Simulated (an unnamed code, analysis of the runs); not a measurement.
# Scatterers in a linear Cu chain, part 5 of 5

Aim: how strongly do single defects scatter electrons in this chain?

unnamed code; DFT PBE, plane waves, PAW; relaxation of a chain's period (the session's first sound run).

So far, conductance of the junction (G₀): step 5 (transmission between the leads, 15 atoms, defect HH set into the chain) 0.633; step 8 (the open system, 13 atoms, defect two Cu replaced by B, 3 periods apart) 0.953.

### 11. Transmission between the leads, 14 atoms, defect S placed at the side, bridge site

This step: DFT PBE, plane waves, PAW; transmission of a junction in a chain (unnamed code).

The transmission is computed for this geometry in the same way.

The input, input.yaml:

```yaml
crystal:
  lattice:
    - [7.5, 0.0, 0.0]
    - [0.0, 7.5, 0.0]
    - [0.0, 0.0, 29.9329504668]
  atoms:
    - { symbol: Cu, position: [0.5, 0.5, 0.0] }
    - { symbol: Cu, position: [0.5, 0.5, 0.076923077] }
    - { symbol: Cu, position: [0.5, 0.5, 0.153846154] }
    - { symbol: Cu, position: [0.5, 0.5, 0.230769231] }
    - { symbol: Cu, position: [0.5, 0.3618364673, 0.3014191675] }
    - { symbol: Cu, position: [0.5, 0.509456749, 0.3692628822] }
    - { symbol: Cu, position: [0.5, 0.4110323433, 0.4436793996] }
    - { symbol: Cu, position: [0.5, 0.4104980174, 0.5561831777] }
    - { symbol: Cu, position: [0.5, 0.5084239294, 0.6306395825] }
    - { symbol: Cu, position: [0.5, 0.3625408618, 0.6986062827] }
    - { symbol: Cu, position: [0.5, 0.5, 0.769230769] }
    - { symbol: Cu, position: [0.5, 0.5, 0.846153846] }
    - { symbol: Cu, position: [0.5, 0.5, 0.923076923] }
    - { symbol: S, position: [0.5, 0.577300582, 0.5000019789] }
kpoints:
  mp_grid: { grid: [1, 1, 5] }
scf:
  occupations: { method: fermi_dirac, width: 0.05 }
hamiltonian:
  xc: pbe
output:
  transmission:
    e_range: [-2, 2]
    de: 0.035
    kmesh: [1, 1]
    reduced_basis: true
    leads: [[12, 0]]
  dos: { projected: true, e_range: [-4, 3] }
  write_potential: true
  write_density: true
  volumetric_format: npy
```

The run is started by

```bash
> dft run input.yaml --threads 4 --pin off --max-ram 8192MiB --backend cpu --events-out ev --progress --plain --runs-dir out
```

Numbers of over 12 decimals in the logs are rounded to 6 here.

Output:

```text
[...]
Crystal: 14 atoms, lattice volume = 1683.728 Å³
Basis set: ecut = 420 eV, 32909 PW (Γ)
Bands: 152, of which v1, the nominal top of the filled ones, is band 127 counted from 1 (126 counted from 0)
Symmetry: 2 space group operations
[...]
k-points: 3 of 5 (time reversal used)
[...]
SCF iter   1: F=—  HF=-87005.348704 eV  |F-HF|=—  |Δ(HF+E_count)|=         —  Δρ=3.29e-3  dr2=6.13e-1  ethr=1.77e-3  ⟨swp⟩=7.0  Hψ=1925  notcnv=0  defer=20
[...]
SCF iter  17: F=-87005.332360 eV  HF=-87005.332360 eV  |F-HF|=7.03e-8  |Δ(HF+E_count)|=   1.24e-8  Δρ=1.70e-6  dr2=7.07e-8  ethr=3.95e-11  ⟨swp⟩=10.7  Hψ=1952  notcnv=0
SCF 1 converged in 17 iterations: F = -87005.332360 eV  dr2 = 7.07e-8
[...]
transmission: 37 of 222 steps passed
transmission: 74 of 222 steps passed
[...]
transmission: 222 of 222 steps passed
[...]
SCF converged after 17 iterations
Free energy (F): -87005.332360 eV
[...]
Internal energy: -87005.183834 eV  (E = F + TS)
E sigma→0 (E₀):  -87005.258097 eV
Entropy (-TS):   -0.148526 eV (-10.609 meV/atom)
Fermi energy:    -3.055564 eV
[...]
--- Band table (eV) ---
  k-point 0: bands = [... 123 lower, -3.1929, -3.1778, -3.1522, -3.0462, -2.8500, -1.9746, -1.5830, -0.5751, ... 21 higher]
  k-point 1: bands = [... 123 lower, -3.1967, -3.1798, -3.1507, -3.1294, -2.7397, -2.0815, -1.4916, -0.6127, ... 21 higher]
  k-point 2: bands = [... 123 lower, -3.2196, -3.1827, -3.1816, -3.1487, -2.5720, -2.2578, -1.3720, -0.6748, ... 21 higher]
--- Transmission ---
  basis      : 497 plane waves across, 37 finite elements along
  points     : 1, standing for a mesh of 1 x 1
[...]
filled         : 44.9 meV over the level at which it is neutral
    channels       : 1.000000e0 a spin
[...]
junction   : crystal 0 to crystal 0, 0.45 to 28.08 Å
    transmission   : 5.917996e-1 a spin
[...]
conductance    : 8.2757e13 S/m² at 300 K (8.3221e13 on every other energy)
[...]
resistance     : 5.4225e-3 Ω µm² beyond half of each lead's own
```

Wall time 1.8 min (4 threads of Intel Xeon Platinum 8259CL at 2.50GHz (Skylake/Cascade Lake), shared host); peak memory 3.3 GiB.

This step gave:

```yaml
energy_at_zero_smearing: -87005.2581 eV
transmission_at_the_energy_nearest_the_fermi_level_one_spin: 0.5918
step_of_the_lead_s_hamiltonian: 12.3 meV
conductance_of_the_junction: 0.6008 G₀
```

Table of transmission, one spin by energy, zero at the Fermi level:

energy (eV), transmission, one spin and a bar:
```
   -2.000       1.00 #############
   -1.790       1.00 #############
   -1.615       1.02 #############
   -1.405       0.60 #######
   -1.370       0.77 ##########
   -1.195       0.24 ##
   -0.985       1.51 #####################
   -0.950       2.14 ##############################
   -0.810       0.91 ############
   -0.775       1.63 ######################
   -0.600       0.82 ##########
   -0.390       0.72 #########
   -0.215       0.68 ########
   -0.005       0.59 #######
    0.205       0.64 ########
    0.415       0.66 ########
    0.590       0.67 ########
    0.800       0.63 #######
    1.010       0.53 ######
    1.185       0.42 ####
    1.395       0.30 ##
    1.605       0.20 #
    1.815       0.13
```

The open channels of the lead, one spin by energy, zero at the Fermi level:

```csv
energy (eV),"open channels of the lead, one spin"
-2.000,1
-1.790,1
-1.615,3
-1.405,3
-1.195,3
-0.985,4
-0.810,6
-0.600,6
-0.390,4
-0.215,4
-0.005,1
0.205,1
0.415,1
0.590,1
0.800,1
1.010,1
1.185,1
1.395,1
1.605,1
1.815,1
```

Projected DOS an atom over height of the atomic layer and energy from the Fermi level. Layers: Cu Cu Cu Cu Cu Cu Cu S Cu Cu Cu Cu Cu Cu (hydrogen named only where alone); broadened by a Gaussian of 0.15 eV, since few k-points sample the long cell.

Ten even steps from '_' (0.0 states/eV) to '@' (10.9 states/eV), each cell a mean:
```
____________________________
____________________________
____________________________
____________________________
____________________________
__..__________..__________..
------::______::______::----
****##**--::______::--**##**
@@@@@@@@****..__..****@@@@@@
####**####@@::..::@@####**##
--------**##--..--##**------
::::--::++--++__++--++::--::
----::::--::##__##::--::::--
....__......==__==......__..
________....::__::....______
__________..::..::..________
__________....__....________
____________________________
____________......__________
____________________________
____________________________
____________..::..__________
```
Columns: height of the atomic layer (Å) from 0 to 27.6 (not evenly spaced); rows upwards: energy from the Fermi level (eV) from -3.98 to 1.47.

The conductance is 0.601 G₀, with 1 channel a spin open in the lead. The lead's Hamiltonian steps by 12.3 meV, which the program lets pass, though it counts in the error estimate.

### 12. Conductance and thermopower from T(E), 14 atoms

This step: Landauer integrals over the computed T(E), interpolated linearly between its energies (analysis of the runs above).

This step gave:

| Item | Value |
| --- | --- |
| conductance at 300 K, interpolated from T(E) | 0.5948 G₀ |
| thermopower at 300 K | -1.064 μV/K |
| Lorenz number over L0 | 1.037 |

T(E) held rigid; rough near sharp steps of T(E). The conductance at 300 K by shift of the leads' level:

```csv
shift of the leads' level (eV),conductance at 300 K (G₀)
-1.65,0.949
-1.55,0.458
-1.40,0.503
-1.30,0.349
-1.20,0.220
-1.10,0.445
-0.95,1.73
-0.85,1.21
-0.75,1.29
-0.65,0.917
-0.50,0.761
-0.40,0.718
-0.30,0.714
-0.15,0.692
-0.05,0.599
0.05,0.606
0.15,0.627
0.30,0.652
0.40,0.663
0.50,0.667
0.65,0.658
0.75,0.638
0.85,0.606
0.95,0.562
1.10,0.478
1.20,0.415
1.30,0.352
1.40,0.294
1.55,0.220
1.65,0.181
```

T(E) held rigid; rough near sharp steps of T(E). Table of thermopower at 300 K by shift of the leads' level:

```csv
shift of the leads' level (eV),thermopower at 300 K (μV/K)
-1.65,13.7
-1.55,95.0
-1.40,-41.6
-1.30,78.4
-1.20,-40.6
-1.10,-86.3
-0.95,-11.7
-0.85,23.2
-0.75,6.79
-0.65,21.2
-0.50,8.49
-0.40,0.169
-0.30,2.04
-0.15,2.91
-0.05,6.39
0.05,-2.53
0.15,-2.25
0.30,-1.53
0.40,-0.892
0.50,-0.0770
0.65,1.55
0.75,2.95
0.85,4.59
0.95,6.44
1.10,9.38
1.20,11.2
1.30,12.7
1.40,13.8
1.55,14.4
1.65,14.2
```

The two levels move by half the bias each and T(E) is held rigid. Current from the zero-bias T(E) against bias:

```csv
bias (V),current from the zero-bias T(E) (μA)
0.000,0
0.100,4.63
0.200,9.40
0.300,14.4
0.400,19.6
0.500,24.7
0.600,30.0
0.700,35.3
0.800,40.6
0.900,46.0
1.000,51.4
1.100,57.1
1.200,62.8
1.300,68.8
1.400,75.2
1.500,82.4
1.600,89.7
1.700,96.7
1.800,104
1.900,113
2.000,121
```

The thermopower is -1.06 μV/K. The Lorenz ratio is 1.04, where the Wiedemann-Franz law gives 1. Moving the level by up to 0.1 eV either way gives -2.5 to 12 μV/K.

### 13. A repeat with changed settings

This step: DFT PBE, plane waves, PAW; transmission of a junction in a chain; changed: crystal.lattice = [[3.9688275, 0.0, 0.0], [0.0, 3.9688275, 0.0], [0.0, 0.0, 16.62925518]], scf.max_iter = 60 (unnamed code).

System of this step: linear Cu chain, HH set into the chain. The cell holds 15 atoms: 13 Cu and 2 H. Its edges and angles: a = 3.969 Å, b = 3.969 Å, c = 16.629 Å, α = 90.0°, β = 90.0°, γ = 90.0°. Regions: held atoms, 7 atoms (7 Cu); free atoms, 8 atoms (6 Cu and 2 H). The structure's axis is c.

The input of the transmission run (HH set into the chain) is made doubtful on purpose. The ELF is not written this time.

The input, input.yaml:

```yaml
crystal:
  lattice:
    - [3.9688275, 0.0, 0.0]
    - [0.0, 3.9688275, 0.0]
    - [0.0, 0.0, 16.62925518]
  atoms:
    - { symbol: Cu, position: [0.5, 0.5, 0.0] }
    - { symbol: Cu, position: [0.5, 0.5, 0.073271374] }
    - { symbol: Cu, position: [0.5, 0.5, 0.146542748] }
    - { symbol: Cu, position: [0.5, 0.5, 0.219814123] }
    - { symbol: Cu, position: [0.5, 0.5, 0.2913320798] }
    - { symbol: Cu, position: [0.5, 0.5, 0.3636538144] }
    - { symbol: Cu, position: [0.5, 0.5, 0.4351855471] }
    - { symbol: Cu, position: [0.5, 0.5, 0.5647931705] }
    - { symbol: Cu, position: [0.5, 0.5, 0.6363301715] }
    - { symbol: Cu, position: [0.5, 0.5, 0.708662113] }
    - { symbol: Cu, position: [0.5, 0.5, 0.780185877] }
    - { symbol: Cu, position: [0.5, 0.5, 0.853457252] }
    - { symbol: Cu, position: [0.5, 0.5, 0.926728626] }
    - { symbol: H, position: [0.5, 0.5, 0.4864500693] }
    - { symbol: H, position: [0.5, 0.5, 0.5135233387] }
kpoints:
  mp_grid: { grid: [1, 1, 4] }
scf:
  occupations: { method: fermi_dirac, width: 0.05 }
  max_iter: 60
hamiltonian:
  xc: pbe
output:
  transmission:
    e_range: [-2, 2]
    de: 0.035
    kmesh: [1, 1]
    reduced_basis: true
    leads: [[12, 0]]
  dos: { projected: true, e_range: [-4, 3] }
  write_potential: true
  write_density: true
  volumetric_format: npy
```

Output:

```text
[...]
Crystal: 15 atoms, lattice volume = 261.937 Å³
Basis set: ecut = 420 eV, 5175 PW (Γ)
Bands: 150, of which v1, the nominal top of the filled ones, is band 125 counted from 1 (124 counted from 0)
Symmetry: 16 space group operations
[...]
k-points: 3 of 4
[...]
SCF iter   1: F=—  HF=-85837.402659 eV  |F-HF|=—  |Δ(HF+E_count)|=         —  Δρ=2.96e-1  dr2=3.52e2  ethr=1.77e-3  ⟨swp⟩=8.3  Hψ=2508  notcnv=0  defer=1
[...]
SCF iter  23: F=-85786.686427 eV  HF=-85786.686427 eV  |F-HF|=2.59e-8  |Δ(HF+E_count)|=   2.34e-8  Δρ=2.63e-6  dr2=3.35e-8  ethr=4.02e-11  ⟨swp⟩=35.7  Hψ=6110  notcnv=0
SCF 1 converged in 23 iterations: F = -85786.686427 eV  dr2 = 3.35e-8
[...]
transmission: 6 of 40 steps passed
transmission: 8 of 40 steps passed
[...]
transmission: 40 of 40 steps passed
SCF converged after 23 iterations
Free energy (F): -85786.686427 eV
[...]
Internal energy: -85786.571978 eV  (E = F + TS)
E sigma→0 (E₀):  -85786.629203 eV
Entropy (-TS):   -0.114448 eV (-7.630 meV/atom)
Fermi energy:    10.263333 eV
[...]
--- Band table (eV) ---
  k-point 0: bands = [... 121 lower, 8.5682, 10.0685, 10.1074, 10.1074, 10.3774, 11.1744, 11.1744, 11.6708, ... 21 higher]
  k-point 1: bands = [... 121 lower, 8.4363, 9.5725, 10.2310, 10.2310, 10.3546, 10.9800, 10.9800, 11.5724, ... 21 higher]
  k-point 2: bands = [... 121 lower, 8.3292, 9.4806, 9.9324, 10.4050, 10.4050, 10.7682, 10.7682, 11.7889, ... 21 higher]
--- Transmission ---
  basis      : 137 plane waves across, 40 finite elements along
  points     : 1, standing for a mesh of 1 x 1
  unconverged: the k-mesh may be too coarse, since an axis without vacuum has one point: set a kmesh with more there, and mesh_tolerance
[...]
filled         : 43.5 meV over the level at which it is neutral
    channels       : 4.000000e0 a spin
[...]
junction   : crystal 0 to crystal 0, 0.61 to 14.80 Å
    transmission   : 2.230350e0 a spin
    conductance    : 1.0934e15 S/m² at 300 K (1.0932e15 on every other energy)
[...]
resistance     : 4.0623e-4 Ω µm² beyond half of each lead's own
```

Run time: 38 s. Hardware: 4 threads; peak memory 0.77 GiB.

Residual by cycle:

cycle, log10 residual and a bar from the least value:
```
        1        2.5 ##############################
        3        1.8 ############################
        5        0.9 #########################
        7       -0.6 #####################
        9       -1.0 ####################
       11       -1.6 ##################
       13       -2.5 ###############
       15       -4.1 ##########
       17       -5.1 #######
       19       -5.4 ######
       21       -6.6 ###
       23       -7.5
```

The run finished. A setting was moved off its sound value on purpose, so it serves as a test and not as the result.

The fault put into the input: a lattice far too small (crystal.lattice).

### 14. Summary of results

```yaml
conductance_of_the_perfect_wire: 1.10 G₀
conductance_hh_set_into_the_chain: 0.633 G₀
thermopower_hh_set_into_the_chain: 1.23 μV/K
conductance_two_cu_replaced_by_b_3_periods_apart: 0.953 G₀
thermopower_two_cu_replaced_by_b_3_periods_apart: -2.96 μV/K
conductance_s_placed_at_the_side_bridge_site: 0.601 G₀
thermopower_s_placed_at_the_side_bridge_site: -1.06 μV/K
```

What this shows: Summed over the computed window, 35 % of the lead's open channels pass the defect; the conductance at 300 K is 0.633 G₀. With HH set into the chain, 53 % of the conductance of that run's own lead (1.20 G₀) is left, but 57 % of the perfect wire's own run (1.10 G₀): the two leads differ, so the share is not well defined. With two Cu replaced by B, 3 periods apart, 53 % of the conductance of that run's own lead (1.81 G₀) is left, but 86 % of the perfect wire's own run (1.10 G₀): the two leads differ, so the share is not well defined. With S placed at the side, bridge site, 55 % of the conductance of that run's own lead (1.09 G₀) is left. Transport is coherent and elastic here: the atoms are frozen, so scattering by vibrations plays no part. In 1 junction run the lead taken from the cell conducts 1.81 G₀ against 1.10 G₀ for the perfect chain's own run, a sign of another magnetic state or a shifted level there. With S placed at the side, bridge site several atoms of the wire itself moved far in the relaxation, so the changed stretch between the held leads may scatter as well as the defect. Adsorbates are named by the site where they were placed; the distances after each relaxation show where they ended. In 3 runs the program finds the step of the lead's Hamiltonian too large, so longer leads may change the transmission. One term of the program's error estimate for a conductance, of a junction or of the perfect wire, reaches 28 % in this session. The adsorbed S moved by 1.4 Å in the relaxation, so the site named is where it was put. A cell with an odd number of electrons ran without spin; a level of the scatterer near the Fermi level could split if spin were allowed. Conductances of a perfect chain off the multiples of half a G0 come from band edges within the thermal window; the square box also splits pairs of bands that an isolated chain keeps degenerate, which moves such edges. The lead's cell of one atom keeps the chain straight and evenly spaced; a zigzag or dimerised form may lie lower.

[Logs are printed without paths, hosts, clocks, repeated set-up lines and the standing remarks that a program may print on its own settings, such as how far it seeks lower states.]

[Hosts, paths, dates, database ids (printed as entryN), source tags and the programs' standing remarks are cut or masked in the printed files.]
